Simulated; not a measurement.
# (ZnS)1(MgS)3 [0001] superlattice, started as wurtzite: phonon inputs changed

Wanted: the effect of changed and faulty phonon settings on (ZnS)1(MgS)3 [0001] superlattice, started as wurtzite.

Calculated with an electronic-structure code; DFT PBE, scalar-relativistic, plane waves, PAW.

Report form: the programs' logs are mostly left out.

The structure was built from a prototype and need not be the compound's stable phase.

## (1) The starting structure

It takes space group P3m1 (No. 156, trigonal). Conventional cell: a = 3.996 Å, b = 3.996 Å, c = 12.949 Å, α = 90.00°, β = 90.00°, γ = 120.00°. Nearest to Mg lie 4 S at 2.44 to 2.47 Å. Nearest to Mg lie 4 S at 2.45 to 2.47 Å. Nearest to Mg lie 4 S at 2.45 to 2.48 Å. Nearest to S lie 1 Zn at 2.36 Å and 3 Mg at 2.44 Å. Nearest to S lie 4 Mg at 2.45 to 2.47 Å. Nearest to S lie 4 Mg at 2.45 to 2.47 Å. Farther neighbours and most contacts between anions are not listed.

## (2) Zone-centre response

The cell comes from relaxations at this level that are not shown. The zone centre is the only wavevector solved here; it holds the modes that light can see, as far as symmetry allows. The response to a homogeneous field gives the Born charges and the dielectric tensor, and its change with displacement the Raman tensors.

File input.yaml:

```yaml
crystal:
  lattice:
    - [3.9958020394, 0.0, 0.0]
    - [-1.9979010197, 3.4604660746, 0.0]
    - [0.0, 0.0, 12.9485548941]
  atoms:
    - { symbol: Mg, position: [0.6666666667, 0.3333333333, 0.2447114924] }
    - { symbol: Mg, position: [0.3333333333, 0.6666666667, 0.4990292321] }
    - { symbol: Mg, position: [0.6666666667, 0.3333333333, 0.7531254508] }
    - { symbol: S, position: [0.3333333333, 0.6666666667, 0.182858344] }
    - { symbol: S, position: [0.6666666667, 0.3333333333, 0.4354688144] }
    - { symbol: S, position: [0.3333333333, 0.6666666667, 0.6896333053] }
    - { symbol: S, position: [0.6666666667, 0.3333333333, 0.9446074875] }
    - { symbol: Zn, position: [0.3333333333, 0.6666666667, 0.0005658735] }
kpoints:
  mp_grid: { grid: [6, 6, 2] }
hamiltonian:
  xc: pbe
scf:
  occupations: { method: fixed }
output:
  eigenvalues: true
phonons:
  method: dfpt
  dielectric: true
  rigid_motions: translations
  raman: true
```

On the command line:

```sh
dft run input.yaml --threads 4 --pin off --max-ram 14336MiB --backend cpu --events-out ev --progress --plain --runs-dir out
```

It took 21 min on 4 threads of Arm Neoverse V1, shared host; peak memory 3.6 GiB; 81 min of CPU time.

This step gave:

* gap on the k-mesh: 2.653 eV
* volume per atom: 22.38 Å³
* sum-rule residual before enforcement: 2.33e-4 eV/Å²
* miss of the charge sum rule: 0.01241 e
* estimated error of the dielectric tensor: 0.02014
* estimated error of the Born charges: 0.01686 e
* point group: 3m
* highest optical mode at the zone centre (no LO-TO term): 386.3 cm⁻¹
* lowest optical zone-centre mode: 55.76 cm⁻¹
* mean high-frequency dielectric constant: 4.469
* largest Born charge (third of the trace): -2.035 e
* mean static dielectric constant: 7.548
* top of the zone-centre spectrum with the field: 409.5 cm⁻¹

Without the LO-TO term. Patterns of degenerate modes are one choice out of their space. The modes at Γ (shares of kinetic energy by element, %):

| mode | frequency (cm⁻¹) | symmetry | Mg % | S % | Zn % |
| --- | --- | --- | --- | --- | --- |
| 1 | 0.0 | acoustic | 27 | 48 | 25 |
| 2 | 0.0 | acoustic | 27 | 48 | 25 |
| 3 | 0.0 | acoustic | 27 | 48 | 25 |
| 4 | 55.8 | E | 22 | 42 | 36 |
| 5 | 55.8 | E | 22 | 42 | 36 |
| 6 | 67.7 | E | 43 | 55 | 2 |
| 7 | 67.7 | E | 43 | 55 | 2 |
| 8 | 82.4 | E | 39 | 51 | 10 |
| 9 | 82.4 | E | 39 | 51 | 10 |
| 10 | 137.7 | A1 | 18 | 37 | 44 |
| 11 | 171.0 | A1 | 43 | 57 | 0 |
| 12 | 224.0 | E | 0 | 72 | 28 |
| 13 | 224.0 | E | 0 | 72 | 28 |
| 14 | 245.9 | A1 | 30 | 48 | 21 |
| 15 | 293.5 | A1 | 12 | 82 | 6 |
| 16 | 318.8 | A1 | 58 | 42 | 0 |
| 17 | 330.2 | E | 56 | 44 | 0 |
| 18 | 330.2 | E | 56 | 44 | 0 |
| 19 | 332.9 | E | 57 | 43 | 0 |
| 20 | 332.9 | E | 57 | 43 | 0 |
| 21 | 342.1 | E | 56 | 44 | 0 |
| 22 | 342.1 | E | 56 | 44 | 0 |
| 23 | 364.3 | A1 | 55 | 42 | 3 |
| 24 | 386.3 | A1 | 56 | 44 | 0 |

Displacements in mode 4 (55.8 cm⁻¹), the largest set to 1:
```
Mg1  0.09  0.07  0.00
Mg2 -1.00 -0.80  0.00
Mg3 -0.57 -0.46  0.00
S4   0.14  0.11  0.00
S5  -0.98 -0.79  0.00
S6  -0.61 -0.49  0.00
S7   0.75  0.60  0.00
Zn8  0.89  0.71  0.00
```

Displacements in mode 10 (137.7 cm⁻¹), the largest set to 1:
```
Mg1  0.00  0.00 -0.24
Mg2  0.00  0.00 -0.99
Mg3  0.00  0.00 -0.28
S4   0.00  0.00  0.53
S5   0.00  0.00 -0.76
S6   0.00  0.00 -0.90
S7   0.00  0.00  0.23
Zn8  0.00  0.00  1.00
```

Before it was imposed, the acoustic sum rule was missed by 2.3e-4 eV/Å² and the charge sum rule by 0.012 e. Small misses are needed for a sound result but don't prove that mesh and cutoff are converged. The lowest optical mode is real, 55.8 cm⁻¹.

The log warns of the k mesh: “the force constants stand on the 6×6×2 k-mesh, whose period is 12.01 times the interband length at k = (0.0000, 0.0000, 0.0000), direct gap 2.653 eV, under 14: take them and everything formed from them as unconverged”.

## (3) Test: one atom moved

The change under test: one atom moved. Away from rest the second derivatives are not those of a minimum. Against the base run the input also has no field response, no Raman tensors and a cap on SCF iterations.

input.yaml: that of step 2 with these lines changed.

```diff
@@ -6,3 +6,3 @@
   atoms:
-    - { symbol: Mg, position: [0.6666666667, 0.3333333333, 0.2447114924] }
+    - { symbol: Mg, position: [0.6866876785, 0.3333333333, 0.2447114924] }
     - { symbol: Mg, position: [0.3333333333, 0.6666666667, 0.4990292321] }
@@ -20,2 +20,3 @@
   occupations: { method: fixed }
+  max_iter: 90
 output:
@@ -24,4 +25 @@
   method: dfpt
-  dielectric: true
-  rigid_motions: translations
-  raman: true
```

Wall time 3.4 min (4 threads); peak memory 1.3 GiB.

The run finished. A setting was moved off its sound value on purpose, so it serves as a test and not as the result.

The fault put into the input: an atom off its rest position.

## (4) Test: no field response

The change under test: no field response. Without Born charges the interpolation lacks the dipole term. Against the base run the input also has a 2×2×1 q mesh and no Raman tensors.

input.yaml: that of step 3 with these lines changed.

```diff
@@ -6,3 +6,3 @@
   atoms:
-    - { symbol: Mg, position: [0.6866876785, 0.3333333333, 0.2447114924] }
+    - { symbol: Mg, position: [0.6666666667, 0.3333333333, 0.2447114924] }
     - { symbol: Mg, position: [0.3333333333, 0.6666666667, 0.4990292321] }
@@ -20,3 +20,2 @@
   occupations: { method: fixed }
-  max_iter: 90
 output:
@@ -25 +24,9 @@
   method: dfpt
+  qmesh: [2, 2, 1]
+  temperatures: { t_max: 1000, t_step: 50 }
+  qpath:
+    path:
+      - [[0.0, 0.0, 0.0], [0.5, 0.0, 0.0], [0.33333333, 0.33333333, 0.0], [0.0, 0.0, 0.0], [0.0, 0.0, 0.5], [0.5, 0.0, 0.5], [0.33333333, 0.33333333, 0.5], [0.0, 0.0, 0.5]]
+      - [[0.5, 0.0, 0.5], [0.5, 0.0, 0.0]]
+      - [[0.33333333, 0.33333333, 0.5], [0.33333333, 0.33333333, 0.0]]
+    npoints: 10
```

Elapsed: 3.8 min, on 4 threads; peak memory 0.99 GiB.

Numbers from this step:

```yaml
sum_rule_residual_before_enforcement: 2.38e-4 eV/Å²
lowest_frequency_on_the_path: 0 cm⁻¹
highest_frequency_on_the_path_or_at_a_solved_wavevector: 386.3 cm⁻¹
lowest_mode_on_the_q_mesh_acoustic_modes_at_gamma_apart: 55.76 cm⁻¹
```

Frequencies (cm⁻¹) solved at each irreducible wavevector; negative means imaginary. Frequencies by wavevector, by row:

| q in reciprocal lattice units | star | mode 1 | mode 2 | mode 3 | mode 4 | mode 22 | mode 23 | mode 24 |
| --- | --- | --- | --- | --- | --- | --- | --- | --- |
| 0 0 0 | 1 | 0 | 0 | 0 | 55.8 | 342.1 | 364.3 | 386.3 |
| 0 -0.5 0 | 3 | 75.2 | 90 | 94.1 | 97.5 | 341.4 | 347 | 348.5 |

Without the LO-TO term. Patterns of degenerate modes are one choice out of their space. Modes at Γ, with each element's share of the kinetic energy:

(Unchanged from step 2.)

With no field response the modes at Γ move by less than 0.1 cm⁻¹.

## (5) Results

| Property | Result |
| --- | --- |
| highest optical mode at the zone centre (no LO-TO term), base | 386 cm⁻¹ |
| lowest optical zone-centre mode, base | 55.8 cm⁻¹ |
| highest optical mode at the zone centre (no LO-TO term), no field response | 386 cm⁻¹ |
| lowest optical zone-centre mode, no field response | 55.8 cm⁻¹ |

**Reading.** With one atom moved the lowest optical mode at Γ goes from 55.8 to 55.4 cm⁻¹ and the highest from 386.3 to 395.8 cm⁻¹, and the result is not to be trusted. With no field response the modes at Γ move by less than 0.1 cm⁻¹. With the field response the log warns that the k mesh is coarse for the force constants too, so the frequencies may not be converged. The starting cell was built on a prototype and not taken from a measurement, so the phase need not exist. These are harmonic frequencies at zero temperature: anharmonic shifts, linewidths and thermal expansion are left out.

[Logs are printed without paths, hosts, clocks, repeated set-up lines and the standing remarks that a program may print on its own settings, such as how far it seeks lower states.]

[Hosts, paths, dates, database ids (printed as entryN), source tags and the programs' standing remarks are cut or masked in the printed files.]
